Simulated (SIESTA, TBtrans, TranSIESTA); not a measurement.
# Pd(111) with the stacking steps -: electron transport, first of a series, part 4 of 4

Aim: the trend of the conductance over a series that starts from Pd(111) with the stacking steps -. The current runs along the third cell vector; the first and last atoms are layers of the leads.

SIESTA 5.4.2, TranSIESTA 5.4.2 and TBtrans 5.4.2; PBE, numerical atomic orbitals (DZP), PseudoDojo norm-conserving files converted to PSML; Green functions with half-infinite leads (the session's first sound run).

So far, conductance (G₀): step 4 (T(E) at 0 V, 14 atoms, case reversed stacking steps 1) 0.849; step 6 (16 atoms, case reversed stacking steps 2) 0.928; step 8 (15 atoms, case reversed stacking steps 3) 0.865; step 10 (17 atoms, case reversed stacking steps 4) 0.858; step 12 (19 atoms, case reversed stacking steps 5) 0.904.

In doubt: a PseudoDojo file used here is known to give poor structures and forces (steps 4, 6, 8, 10, 12, 14, 15, 16), which bears on pressures, cells, forces and phonons.

**14. Transmission at zero bias, 20 atoms, case reversed stacking steps 7**

This step: PBE, numerical atomic orbitals (DZP), PseudoDojo norm-conserving files converted to PSML; open system by non-equilibrium Green functions (TBtrans 5.4.2).

TBT.fdf

```
TS.Voltage 0 eV
%block TBT.k
  18 0 0 0.0
  0 18 0 0.0
  0 0 1 0.0
%endblock TBT.k
%block TBT.Contour.line
  from -1.02 eV to 1.02 eV
  delta 0.04 eV
  method mid-rule
%endblock TBT.Contour.line
TBT.T.Bulk true
TBT.DOS.Gf true
TBT.T.Eig 0
TBT.Elecs.Eta 0.0001 eV
%include DEV.fdf
```

Command:

```sh
$ OMP_NUM_THREADS=1 mpirun -n 4 tbtrans TBT.fdf > s5.tbt0.out
```

What it wrote:

```text
[set-up: chosen lines alone; mixer, timer, moment and ruler lines and repeats of a warning are left out throughout]
                           *  WELCOME TO TBtrans  *
reinit: Reading from file TBT.fdf
reinit: System Label: DEV
tbt: Number of transport k-points = 164
tbt: Electronic temperature (reference)             =  300.0000 K
tbt: No applied bias
tbt:           >> Electrodes <<
tbt: >> Left
tbt:   Chemical shift                               =    0.000000 eV
tbt:   Electronic temperature                       =  300.000000 K
[...]
tbt:   Electronic temperature                       =  300.000000 K
tbt:   Electrode self-energy imaginary Eta          =  0.1000E-03 eV
ts:              >> TBtrans contour <<
 Left principal cell is perfect!
 Right principal cell is perfect!
Region (14): [A]-device
  [ 4 -- 17 ]
  [ 1 -- 3 ]
  [ 4 -- 6 ]
  [ 18 -- 20 ]
  [ 15 -- 17 ]
Region (6): [TRI] device region
tbt: [memory] sum of electrode and sparse: 7.339 MB
tbt: Estimated file size of DEV.TBT.nc: 12.230 MB
[...]
Currents (ensure entire Fermi function window):
Left -> Right, V [V] / I [A]:  0.00000     V /  0.00000     A
Left -> Right, V [V] / P [W]:  0.00000     V /  0.00000     W
```

Elapsed: 63 s, on 4 MPI ranks of Arm Neoverse V1, shared host; peak memory 0.21 GiB.

One spin. Transmission against energy, zero at the Fermi level:

```csv
energy (eV),transmission
-1.000,1.30
-0.960,1.31
-0.880,1.31
-0.840,1.34
-0.800,1.37
-0.720,1.48
-0.680,1.50
-0.640,1.46
-0.560,1.50
-0.520,1.49
-0.440,1.57
-0.400,1.55
-0.360,1.51
-0.280,1.63
-0.240,1.54
-0.200,1.58
-0.120,1.29
-0.080,1.04
-0.040,0.913
0.000,0.873
0.040,0.778
0.080,0.580
0.120,0.543
0.200,0.423
0.240,0.408
0.280,0.407
0.360,0.423
0.400,0.438
0.440,0.483
0.520,0.468
0.560,0.497
0.640,0.518
0.680,0.511
0.720,0.507
0.800,0.505
0.840,0.507
0.880,0.516
0.960,0.555
1.000,0.547
```

The conductance is 0.852 G0, within 0.5 % of that of the case reversed stacking steps 1. By hand: Mott's formula S = −(π²k²T/3e) d ln T/dE has the factor 7.33 µV/K × eV at 300 K; T(−0.05 eV) = 0.9439 and T(+0.05 eV) = 0.7283 give a slope of -2.59 per eV and S ≈ 19.0 µV/K, against 22.4 from the full integral. Per area that is a resistance of 0.00102 Ω µm², or 0.391 fΩ m² once the contact resistance of the lead's 1.383 channels (thermal mean) is taken off.

**15. The junction at zero bias, 22 atoms, case reversed stacking steps 8**

This step: PBE, numerical atomic orbitals (DZP), PseudoDojo norm-conserving files converted to PSML; open system by non-equilibrium Green functions (TranSIESTA 5.4.2).

System of this step: Pd(111) with the stacking steps - - - - - - - -. The cell holds 22 atoms: 22 Pd. Cell: a = 2.786 Å, b = 2.786 Å, c = 50.045 Å, α = 90.0°, β = 90.0°, γ = 60.0°. Regions: left electrode layer, 3 atoms (3 Pd); scattering region, 16 atoms (16 Pd); right electrode layer, 3 atoms (3 Pd). The structure's axis is c.

Changed here: reversed stacking steps 8.

DEV.fdf

```
SystemLabel DEV
NumberOfAtoms 22
NumberOfSpecies 1
%block ChemicalSpeciesLabel
  1 46 Pd
%endblock ChemicalSpeciesLabel
LatticeConstant 1.0 Ang
%block LatticeVectors
  2.786001 0.000000 0.000000
  1.393000 2.412747 0.000000
  0.000000 0.000000 50.044721
%endblock LatticeVectors
AtomicCoordinatesFormat Ang
%block AtomicCoordinatesAndAtomicSpecies
  0.000000 0.000000 1.137380 1
  1.393000 0.804249 3.412140 1
  2.786001 1.608498 5.686900 1
  0.000000 0.000000 7.961660 1
  1.393000 0.804249 10.236420 1
  2.786001 1.608498 12.511180 1
  1.393000 0.804249 14.785940 1
  0.000000 0.000000 17.060700 1
  2.786001 1.608498 19.335461 1
  1.393000 0.804249 21.610221 1
  0.000000 0.000000 23.884981 1
  2.786001 1.608498 26.159741 1
  1.393000 0.804249 28.434501 1
  0.000000 0.000000 30.709261 1
  1.393000 0.804249 32.984021 1
  2.786001 1.608498 35.258781 1
  0.000000 0.000000 37.533541 1
  1.393000 0.804249 39.808301 1
  2.786001 1.608498 42.083061 1
  0.000000 0.000000 44.357821 1
  1.393000 0.804249 46.632581 1
  2.786001 1.608498 48.907341 1
%endblock AtomicCoordinatesAndAtomicSpecies
XC.Functional GGA
XC.Authors PBE
PAO.BasisSize DZP
PAO.EnergyShift 0.01 Ry
PAO.SplitNorm 0.15
Mesh.Cutoff 300 Ry
ElectronicTemperature 300 K
Spin non-polarized
MaxSCFIterations 200
SCF.MustConverge true
SCF.DM.Tolerance 0.002
SCF.H.Tolerance 0.03 eV
TS.SCF.DM.Tolerance 0.0001
TS.SCF.H.Tolerance 2.205e-04 Ry
SCF.Mixer.Method Pulay
SCF.Mixer.Weight 0.05
SCF.Mixer.History 10
WriteMullikenPop 1
%block kgrid.MonkhorstPack
  10 0 0 0.0
  0 10 0 0.0
  0 0 2 0.0
%endblock kgrid.MonkhorstPack
%block TS.Elecs
  Left
  Right
%endblock TS.Elecs
%block TS.Elec.Left
  HS ELEC.TSHS
  DM-init bulk
  chemical-potential Left
  semi-inf-direction -A3
  electrode-position 1
  bulk true
  Eta 0.0001 eV
  Out-of-core true
  tbt.Out-of-core false
%endblock TS.Elec.Left
%block TS.Elec.Right
  HS ELEC.TSHS
  DM-init bulk
  chemical-potential Right
  semi-inf-direction +A3
  electrode-position end -1
  bulk true
  Eta 0.0001 eV
  Out-of-core true
  tbt.Out-of-core false
%endblock TS.Elec.Right
%block TS.ChemPots
  Left
  Right
%endblock TS.ChemPots
%block TS.ChemPot.Left
  mu V/2
  contour.eq
    begin
      C-Left
      T-Left
    end
%endblock TS.ChemPot.Left
%block TS.Contour.C-Left
  part circle
  from -110.0 eV + V/2 to -10 kT + V/2
  points 40
  method g-legendre
%endblock TS.Contour.C-Left
%block TS.Contour.T-Left
  part tail
  from prev to inf
  points 10
  method g-fermi
%endblock TS.Contour.T-Left
%block TS.ChemPot.Right
  mu -V/2
  contour.eq
    begin
      C-Right
      T-Right
    end
%endblock TS.ChemPot.Right
%block TS.Contour.C-Right
  part circle
  from -110.0 eV - V/2 to -10 kT - V/2
  points 40
  method g-legendre
%endblock TS.Contour.C-Right
%block TS.Contour.T-Right
  part tail
  from prev to inf
  points 10
  method g-fermi
%endblock TS.Contour.T-Right
TS.Elecs.Neglect.Principal true
TS.Contours.Eq.Pole 2.5 eV
%block TS.Contours.nEq
  neq
%endblock TS.Contours.nEq
%block TS.Contour.nEq.neq
  part line
  from -|V|/2 - 5 kT to |V|/2 + 5 kT
  delta 0.02 eV
  method mid-rule
%endblock TS.Contour.nEq.neq
Diag.ParallelOverK true
SaveElectrostaticPotential true
DM.UseSaveDM true
SolutionMethod transiesta
TS.Voltage 0 eV
TS.SCF.dQ.Converge false
TS.Contours.nEq.Eta 0.005 eV
```

Command:

```sh
$ OMP_NUM_THREADS=1 mpirun -n 4 siesta DEV.fdf > s6.scf0.out
```

What it wrote:

```text
[...]
initatomlists: Number of atoms, orbitals, and projectors:     22   418   396
siesta: k-grid: Number of k-points = 116
ts: Voltage                                         =    0.0000 Volts
Attempting to read DM, EDM from TSDE file... Failed...
Attempting to read DM from file... Failed...
InitMesh: MESH = 30 x 30 x 540 = 486000
[...]
iscf     Eharris(eV)        E_KS(eV)     FreeEng(eV)     dDmax    Ef(eV) dHmax(eV)
[...]
ts-scf:   79   -88696.651809   -88696.653372   -88696.653372  0.000077 -5.827789  0.006073
[...]
ts-scf:   81   -88696.653764   -88696.653466   -88696.653466  0.000039 -5.827789  0.004188
ts-q:   287.576    53.576     0.424    53.576     0.424  0.949E-03
ts-scf:   82   -88696.654392   -88696.653923   -88696.653923  0.000034 -5.827789  0.000968
[...]
SCF Convergence by DM+H criterion
max |DM_out - DM_in|         :     0.0000340629
max |H_out - H_in|      (eV) :     0.0009683663
     Q(TS) - Q(dev)          :     0.0009490220
SCF cycle converged after 82 iterations
Total charge                  [Q]  :    396.00095
Excess charge                [dQ]  :  9.49022E-04
siesta:         Total =  -81088.917384
siesta:         Fermi =      -5.827789
Job completed
```

The job ended after 20 min (4 MPI ranks; peak memory 1.2 GiB).

The open region is not held to a fixed charge; it ends 9.5e-4 electron over neutrality, which is small.

**16. T(E) at 0 V, 22 atoms, case reversed stacking steps 8**

This step: PBE, numerical atomic orbitals (DZP), PseudoDojo norm-conserving files converted to PSML; open system by non-equilibrium Green functions (TBtrans 5.4.2).

TBT.fdf is that of step 14.

Command:

```sh
$ OMP_NUM_THREADS=1 mpirun -n 4 tbtrans TBT.fdf > s6.tbt0.out
```

What it wrote:

```text
[set-up: chosen lines alone; mixer, timer, moment and ruler lines and repeats of a warning are left out throughout]
                           *  WELCOME TO TBtrans  *
reinit: Reading from file TBT.fdf
reinit: System Label: DEV
tbt: Number of transport k-points = 164
tbt: Electronic temperature (reference)             =  300.0000 K
tbt: No applied bias
tbt:           >> Electrodes <<
tbt: >> Left
tbt:   Chemical shift                               =    0.000000 eV
tbt:   Electronic temperature                       =  300.000000 K
[...]
tbt:   Electronic temperature                       =  300.000000 K
tbt:   Electrode self-energy imaginary Eta          =  0.1000E-03 eV
ts:              >> TBtrans contour <<
 Left principal cell is perfect!
 Right principal cell is perfect!
Region (16): [A]-device
  [ 4 -- 19 ]
  [ 1 -- 3 ]
  [ 4 -- 6 ]
  [ 20 -- 22 ]
  [ 17 -- 19 ]
Region (6): [TRI] device region
tbt: [memory] sum of electrode and sparse: 7.959 MB
tbt: Estimated file size of DEV.TBT.nc: 13.443 MB
[...]
Currents (ensure entire Fermi function window):
Left -> Right, V [V] / I [A]:  0.00000     V /  0.00000     A
Left -> Right, V [V] / P [W]:  0.00000     V /  0.00000     W
```

Wall time 68 s (4 MPI ranks); peak memory 0.22 GiB.

One spin. The transmission by energy, zero at the Fermi level:

```csv
energy (eV),transmission
-1.000,1.30
-0.920,1.32
-0.880,1.27
-0.800,1.32
-0.720,1.48
-0.640,1.43
-0.600,1.54
-0.520,1.50
-0.440,1.51
-0.360,1.50
-0.320,1.51
-0.280,1.64
-0.240,1.61
-0.160,1.38
-0.120,1.27
-0.040,0.913
0.000,0.827
0.040,0.684
0.120,0.531
0.160,0.469
0.240,0.404
0.320,0.441
0.360,0.439
0.440,0.476
0.520,0.500
0.600,0.500
0.640,0.499
0.720,0.501
0.800,0.506
0.880,0.524
0.920,0.544
1.000,0.542
```

The conductance is 0.817 G0, 3.8 % under that of the case reversed stacking steps 1. Per area that is a resistance of 0.00106 Ω µm², or 0.434 fΩ m² once the contact resistance of the lead's 1.383 channels (thermal mean) is taken off.

**17. The series together**

The runs compared:

```csv
case,conductance (G₀)
reversed stacking steps 1,0.8495
reversed stacking steps 2,0.9281
reversed stacking steps 3,0.8649
reversed stacking steps 4,0.8581
reversed stacking steps 5,0.9037
reversed stacking steps 7,0.8522
reversed stacking steps 8,0.8173
```

The runs together. Table of transmission by energy, zero at the Fermi level:

```csv
energy (eV),reversed stacking steps 1,reversed stacking steps 2,reversed stacking steps 3,reversed stacking steps 5,reversed stacking steps 7,reversed stacking steps 8
-1.000,1.43,1.45,1.33,1.30,1.30,1.30
-0.920,1.43,1.40,1.36,1.33,1.27,1.32
-0.800,1.49,1.43,1.44,1.43,1.37,1.32
-0.720,1.57,1.55,1.57,1.49,1.48,1.48
-0.680,1.50,1.55,1.58,1.43,1.50,1.45
-0.600,1.49,1.55,1.54,1.51,1.53,1.54
-0.520,1.42,1.54,1.48,1.50,1.49,1.50
-0.400,1.50,1.59,1.54,1.54,1.55,1.49
-0.320,1.53,1.63,1.45,1.56,1.48,1.51
-0.280,1.60,1.73,1.54,1.67,1.63,1.64
-0.200,1.57,1.59,1.46,1.51,1.58,1.53
-0.120,1.29,1.34,1.25,1.25,1.29,1.27
0.000,0.841,0.919,0.862,0.972,0.873,0.827
0.120,0.572,0.666,0.556,0.551,0.543,0.531
0.200,0.452,0.483,0.445,0.458,0.423,0.412
0.320,0.422,0.416,0.458,0.425,0.441,0.441
0.400,0.441,0.444,0.463,0.430,0.438,0.435
0.480,0.498,0.510,0.485,0.446,0.466,0.460
0.600,0.504,0.512,0.492,0.499,0.519,0.500
0.720,0.513,0.516,0.501,0.507,0.507,0.501
0.800,0.520,0.521,0.505,0.519,0.505,0.506
0.880,0.528,0.527,0.513,0.514,0.516,0.524
1.000,0.533,0.535,0.534,0.547,0.547,0.542
```

**18. The series**

This step: conductance over a series of junctions (SIESTA post-processed).

The members are gathered to read the trend.

Table of conductance by reversed stacking steps:

```csv
reversed stacking steps,"conductance (G0 = 2e²/h, a cell)"
1.00,0.849
2.00,0.928
3.00,0.865
4.00,0.858
5.00,0.904
7.00,0.852
8.00,0.817
```

**19. Outcome**

| Property | Result |
| --- | --- |
| conductance, reversed stacking steps 1 | 0.849 G₀ |
| conductance, reversed stacking steps 8 | 0.817 G₀ |

**Reading.** The conductance goes from 0.849 to 0.817 G0 as the reversed stacking steps goes from 1 to 8, not monotonically: its largest value, 0.928 G0, lies at 2 and its least, 0.817 G0, at 8. In the case reversed stacking steps 1 the junction passes 61 % of what the lead's channels allow. The geometry stands as built, unrelaxed. In the case reversed stacking steps 4 T(E) doesn't run one way near the Fermi level; it lies from 0.59 to 1.0 within 0.08 eV. The transverse mesh and the energy step were not refined, so the conductance is not shown to be converged. TranSIESTA warns that the electrodes have fewer than the 20 k-points along the current that it recommends. Of the session's 25 records, 9 are not shown: repeated electrode runs and relaxations, cycles of the same form as earlier ones, some side tests of settings, or summaries that rest on unsound runs.

[Logs are printed without paths, hosts, clocks, repeated set-up lines and the standing remarks that a program may print on its own settings, such as how far it seeks lower states.]

[Hosts, paths, dates, database ids (printed as entryN), source tags and the programs' standing remarks are cut or masked in the printed files.]

[The hand estimate by Mott's formula is printed only where it lies within 25 % of the full integral.]
